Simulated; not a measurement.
# Simulated STM of Al(100)-c(2x2)-Li, hollow site, part 4 of 4

Aim: Tersoff-Hamann images and vacuum spectra of Al(100)-c(2x2)-Li, hollow site.

Plane-wave DFT, PBEsol, built-in PAW (the session's first sound run).

So far, work function, upper face (eV): step 2 (relaxing the slab, PBEsol) 2.21; step 3 (images and spectra, PBEsol) 2.17; step 4 (another functional: hamiltonian.xc = "r2scan") 1.98; step 5 (another functional: hamiltonian.xc = "lda") 2.32.

## Step 6: Varying the input

This step: plane-wave DFT, PBEsol, built-in PAW; Tersoff-Hamann images.

A run with a changed input: it repeats the earlier run that gave the images with kpoints.mp_grid.grid from [16, 16, 1] to [4, 4, 1]; its output block differs too.

The input, input.yaml:

```yaml
crystal:
  lattice:
    - [4.05, 0.0, 0.0]
    - [0.0, 4.05, 0.0]
    - [0.0, 0.0, 24.6071484915]
  atoms:
    - { symbol: Al, position: [0.0, 0.5, 0.3454280777] }
    - { symbol: Al, position: [0.5, 0.0, 0.3454280777] }
    - { symbol: Al, position: [0.0, 0.0, 0.4277212373] }
    - { symbol: Al, position: [0.5, 0.5, 0.4277212373] }
    - { symbol: Al, position: [0.0, 0.5, 0.5112132772] }
    - { symbol: Al, position: [0.5, 0.0, 0.5109729919] }
    - { symbol: Al, position: [0.0, 0.0, 0.592724569] }
    - { symbol: Al, position: [0.5, 0.5, 0.592724569] }
    - { symbol: Li, position: [0.5, 0.0, 0.6691670361] }
kpoints:
  mp_grid: { grid: [4, 4, 1] }
hamiltonian:
  xc: pbesol
scf:
  occupations: { method: fermi_dirac, width: 0.05 }
  convergence: { dr2_threshold: 1.0e-09 }
  n_extra_bands: 20
efield:
  axis: 3
  dipole_correction: true
  ramp_position: 0.97
  ramp_width: 0.06
output:
  band_densities: [{ e_range: [-0.5, 0] }, { e_range: [0, 0.5] }]
  write_potential: true
  write_density: true
  volumetric_format: npy
```

The run is started by

```console
dft run input.yaml --threads 2 --pin off --max-ram 3072MiB --backend cpu --events-out ev --progress --plain --runs-dir out
```

Numbers of over 12 decimals in the logs are rounded to 6 here.

The program printed:

```text
[...]
Crystal: 9 atoms, lattice volume = 403.619 Å³
Basis set: ecut = 420 eV, 7915 PW (Γ)
Bands: 34, of which v1, the nominal top of the filled ones, is band 14 counted from 1 (13 counted from 0)
Symmetry: 8 space group operations
[...]
k-points: 6 of 16
[...]
SCF iter   1: F=—  HF=-4397.241815 eV  |F-HF|=—  |Δ(HF+E_count)|=         —  Δρ=3.11e-3  dr2=5.34e-1  ethr=1.77e-3  p=0.172 e·Å  D=7.72e-2 V/Å  ΔV_dip=-1.90 eV  dr2_dipole=1.51e-2  V_vac-E_F(+/−)=2.32/4.22 eV  ⟨swp⟩=8.3  Hψ=1219  notcnv=0  defer=34
[...]
SCF iter  10: F=-4397.189527 eV  HF=-4397.189527 eV  |F-HF|=6.38e-10  |Δ(HF+E_count)|=  8.61e-10  Δρ=2.22e-7  dr2=9.73e-10  ethr=3.70e-12  p=0.170 e·Å  D=7.61e-2 V/Å  ΔV_dip=-1.87 eV  dr2_dipole=1.90e-12  V_vac-E_F(+/−)=2.34/4.22 eV  ⟨swp⟩=16.3  Hψ=1345  notcnv=0
SCF 1 converged in 10 iterations: F = -4397.189527 eV  dr2 = 9.73e-10
[...]
SCF converged after 10 iterations
Free energy (F): -4397.189527 eV
[...]
Internal energy: -4397.145349 eV  (E = F + TS)
E sigma→0 (E₀):  -4397.167438 eV
Entropy (-TS):   -0.044177 eV (-4.909 meV/atom)
Fermi energy:    0.623539 eV
Dipole field:    D = 0.076084 V/Å  (p = 0.169708 e·Å, saw-weighted, corrected)
Work function:   Φ+ = 2.3431 eV   Φ− = 4.2155 eV
[...]
--- Band table (eV; the first three rows and the last of 6) ---
  k-point 0: bands = [... 10 lower, -0.4022, -0.3771, 0.5113, 0.8296, 0.8465, 1.3356, 1.3356, 2.2080, ... 16 higher]
  k-point 1: bands = [... 10 lower, -0.1318, 0.1614, 0.6961, 1.0799, 1.3342, 1.8462, 2.6881, 2.8411, ... 16 higher]
  k-point 2: bands = [... 10 lower, 0.3410, 0.3539, 0.3727, 1.3699, 1.4608, 1.7286, 1.7534, 2.5307, ... 16 higher]
  k-point 5: bands = [... 10 lower, -2.2738, -2.2257, -2.0823, 0.0557, 0.0557, 0.3360, 0.5563, 2.4422, ... 16 higher]
--- Band densities, each state counted as filled ---
  window                                       electrons  max residual (eV)  cut levels
  e_range: [-0.5, 0]                            2.875000             5.6e-6           0
  e_range: [0, 0.5]                             3.250000             4.4e-5           0
```

Elapsed: 1.5 s, on 2 threads of AMD EPYC 9R45, shared host; peak memory 0.57 GiB; 2.7 s of CPU time.

```
                                      quantity  this run  earlier run  difference
                work function, upper face (eV)     2.343        2.169        0.17
                work function, lower face (eV)     4.215        4.303      -0.088
                 dipole along the normal (e·Å)    0.1697       0.1935      -0.024
                decay constant at -0.5 V (Å⁻¹)    0.6779       0.6636       0.014
corrugation at -0.5 V, setpoint from 3.5 Å (Å)    0.1125       0.1006       0.012
                decay constant at +0.5 V (Å⁻¹)    0.6693       0.6430       0.026
corrugation at +0.5 V, setpoint from 3.5 Å (Å)    0.1671       0.1342       0.033
```

What moves beyond 0.01 in its unit (for the dipole 0.5 % and 5e-5 e·Å, for corrugations under 0.1 Å a tenth of their size): dipole along the normal (-0.0238 e·Å), work function, upper face (+0.174 eV), work function, lower face (-0.0879 eV), corrugation at +0.5 V, setpoint from 3.5 Å (+0.0329 Å) and decay constant at +0.5 V (+0.0263 Å⁻¹), among others.

The change shows in the results, which are not taken further.

## Step 7: Varying the input: efield.amplitude = 0.02 and efield.ramp_width = 0.04

Another changed input: it repeats the earlier run that gave the images with efield.amplitude to 0.02 and efield.ramp_width from 0.06 to 0.04; its output block differs too.

input.yaml: that of step 6 with these lines changed.

```diff
@@ -16,3 +16,3 @@
 kpoints:
-  mp_grid: { grid: [4, 4, 1] }
+  mp_grid: { grid: [16, 16, 1] }
 hamiltonian:
@@ -27,3 +27,4 @@
   ramp_position: 0.97
-  ramp_width: 0.06
+  ramp_width: 0.04
+  amplitude: 0.02
 output:
```

The program printed:

```text
[...]
Crystal: 9 atoms, lattice volume = 403.619 Å³
Basis set: ecut = 420 eV, 7915 PW (Γ)
Bands: 34, of which v1, the nominal top of the filled ones, is band 14 counted from 1 (13 counted from 0)
Symmetry: 8 space group operations
[...]
k-points: 45 of 256
[...]
SCF iter   1: F=—  HF=-4399.265708 eV  |F-HF|=—  |Δ(HF+E_count)|=         —  Δρ=1.60e-2  dr2=1.01e1  ethr=3.10e-3  p=0.019 e·Å  D=8.70e-3 V/Å  ΔV_dip=-0.21 eV  dr2_dipole=2.05e-2  V_vac-E_F(+/−)=6.66/6.42 eV  ⟨swp⟩=9.2  Hψ=10313  notcnv=0  defer=237
[...]
SCF iter  13: F=-4397.513758 eV  HF=-4397.513758 eV  |F-HF|=4.55e-12  |Δ(HF+E_count)|=  6.37e-11  Δρ=3.08e-8  dr2=1.11e-11  ethr=3.70e-12  p=0.216 e·Å  D=9.68e-2 V/Å  ΔV_dip=-2.38 eV  dr2_dipole=1.03e-12  V_vac-E_F(+/−)=2.25/4.17 eV  ⟨swp⟩=20.7  Hψ=11537  notcnv=0
SCF 1 converged in 13 iterations: F = -4397.513758 eV  dr2 = 1.11e-11
[...]
SCF converged after 13 iterations
Free energy (F): -4397.513758 eV
[...]
Internal energy: -4397.482281 eV  (E = F + TS)
E sigma→0 (E₀):  -4397.498020 eV
Entropy (-TS):   -0.031477 eV (-3.497 meV/atom)
Fermi energy:    0.653831 eV
Dipole field:    D = 0.096814 V/Å  (p = 0.215947 e·Å, saw-weighted, corrected)
Work function:   not extracted (applied field tilts the vacuum); planar V_es + V_field profile in the machine report
[...]
--- Band table (eV; the first three rows and the last of 45) ---
  k-point 0: bands = [... 10 lower, -0.5067, -0.4957, 0.5400, 0.8189, 0.8549, 1.2929, 1.2929, 2.2122, ... 16 higher]
  k-point 1: bands = [... 10 lower, -0.4494, 0.1136, 0.5766, 0.7934, 0.8864, 1.3249, 1.4036, 2.2454, ... 16 higher]
  k-point 2: bands = [... 10 lower, -0.3463, -0.0630, 0.6994, 0.8865, 1.2758, 1.4210, 2.2074, 2.3406, ... 16 higher]
  k-point 44: bands = [... 10 lower, -2.3112, -2.2836, -2.1305, 0.0659, 0.0659, 0.3362, 0.5656, 2.4466, ... 16 higher]
--- Band densities, each state counted as filled ---
  window                                       electrons  max residual (eV)  cut levels
  e_range: [-0.5, 0]                            1.898438             1.2e-5           0
  e_range: [0, 0.5]                             2.546875             6.4e-5           0
```

It took 12 s on 2 threads; peak memory 1.1 GiB; 24 s of CPU time.

This step gave:

```
energy at zero smearing  : -4397.4980 eV
dipole along the normal  : 0.2159 e·Å
decay constant at -0.5 V : 0.6727 Å⁻¹
decay constant at +0.5 V : 0.6519 Å⁻¹
```

Tip height over the top atom over a1 and a2. Constant current at the density 1.583e-04 e/Å^3, sample bias -0.5 V.

Ten even steps from '_' (3.442 Å) to '@' (3.541 Å), each cell a mean:
```
**********######%%%%@@@@@@@@@@@@@@@@@@@@@@%%%%######********
************####%%%%%%@@@@@@@@@@@@@@@@@@%%%%%%####**********
++++++++******####%%%%%%@@@@@@@@@@@@@@%%%%%%####******++++++
======++++++****######%%%%%%%%@@%%%%%%%%######****++++++====
----======++++++****####%%%%%%%%%%%%%%####****++++++======--
::::------====++++****##################****++++====------::
::::::::::----==++++****##############****++++==----::::::::
........::::----==++++******######******++++==----::::......
______....::::--====++++**************++++====--::::....____
________....::----====++**************++====----::....______
________....::::--====++++**********++++====--::::....______
________....::----====++++**********++++====----::....______
______....::::----==++++**************++++==----::::....____
........::::----====++********##********++====----::::......
....::::::----==++++******##########******++++==----::::::..
::::::------==++++****##################****++++==------::::
------======++++****######%%%%%%%%%%######****++++======----
========++++******####%%%%%%%%%%%%%%%%%%####******++++======
++++++++++****######%%%%%%@@@@@@@@@@%%%%%%######****++++++++
++++********######%%%%@@@@@@@@@@@@@@@@@@%%%%######********++
**********######%%%%@@@@@@@@@@@@@@@@@@@@@@%%%%######********
********########%%%%@@@@@@@@@@@@@@@@@@@@@@%%%%########******
```
Columns: a1 from 0 to 0.967; rows upwards: a2 from 0 to 0.967.

Tip height over the top atom over a1 and a2. Constant current at the density 8.821e-04 e/Å^3, sample bias +0.5 V.

Ten even steps from '0' (3.43 Å) to '9' (3.56 Å), each cell a mean:
```
555666778889999999998887766655
555566677889999999998877666555
445555667788899999888776655554
444445566778888888887766554444
333344556677788888777665544333
222333445666777777766654433322
112223344556666766665544332221
111122334455666666655443322111
000111233445556665554433211100
000011223344555555544332211000
000011223344555555544332211000
000011223344555555544332211000
000111233445556665554433211100
011112234455566666555443221111
111223344556666666665544332211
222233445566777777766554433222
333344456667778887776665444333
444445566777888888877766554444
444555667788899999888776655544
555556677888999999988877665555
555666778889999999998887766655
555666778899999999999887766655
```
Columns: a1 from 0 to 0.967; rows upwards: a2 from 0 to 0.967.

```
                                      quantity  this run  earlier run  difference
                 dipole along the normal (e·Å)    0.2159       0.1935       0.022
                decay constant at -0.5 V (Å⁻¹)    0.6727       0.6636      0.0091
corrugation at -0.5 V, setpoint from 3.5 Å (Å)   0.09936       0.1006     -0.0012
                decay constant at +0.5 V (Å⁻¹)    0.6519       0.6430      0.0089
corrugation at +0.5 V, setpoint from 3.5 Å (Å)    0.1328       0.1342     -0.0014
```

The applied field differs between the two, so the dipoles differ in any case.

## Step 8: What came out

```json
{"work function": "2.17 eV", "filled states, sample bias -0.1 V, setpoint the mean density at 3.5 Å": "corrugation 0.12 Å, highest over Li", "filled states, sample bias -0.5 V, setpoint the mean density at 3.5 Å": "corrugation 0.10 Å, highest over Li", "filled states, sample bias -1 V, setpoint the mean density at 3.5 Å": "corrugation 0.089 Å, highest over Li", "empty states, sample bias +0.1 V, setpoint the mean density at 3.5 Å": "corrugation 0.12 Å, highest over Li", "empty states, sample bias +0.5 V, setpoint the mean density at 3.5 Å": "corrugation 0.13 Å, highest over Li", "empty states, sample bias +1 V, setpoint the mean density at 3.5 Å": "corrugation 0.16 Å, highest over Li"}
```

In words: The bright spots lie over Li in the filled states and over Li in the empty states, with corrugations from 0.089 to 0.16 Å. Between 3 and 5 Å the density falls as exp(−2κz) with κ from 0.64 to 0.68 Å⁻¹, so the current drops by a factor of 3.6 to 3.9 per ångström. Windows of 0.1 eV or less hold few states of the mesh, so their images are sensitive to sampling. The Tersoff-Hamann model takes an s-wave tip and leaves out forces between tip and sample. The in-plane cell was held at the value typed in, not relaxed.

[Logs are printed without paths, hosts, clocks, repeated set-up lines and the standing remarks that a program may print on its own settings, such as how far it seeks lower states.]

[Hosts, paths, dates, database ids (printed as entryN), source tags and the programs' standing remarks are cut or masked in the printed files.]
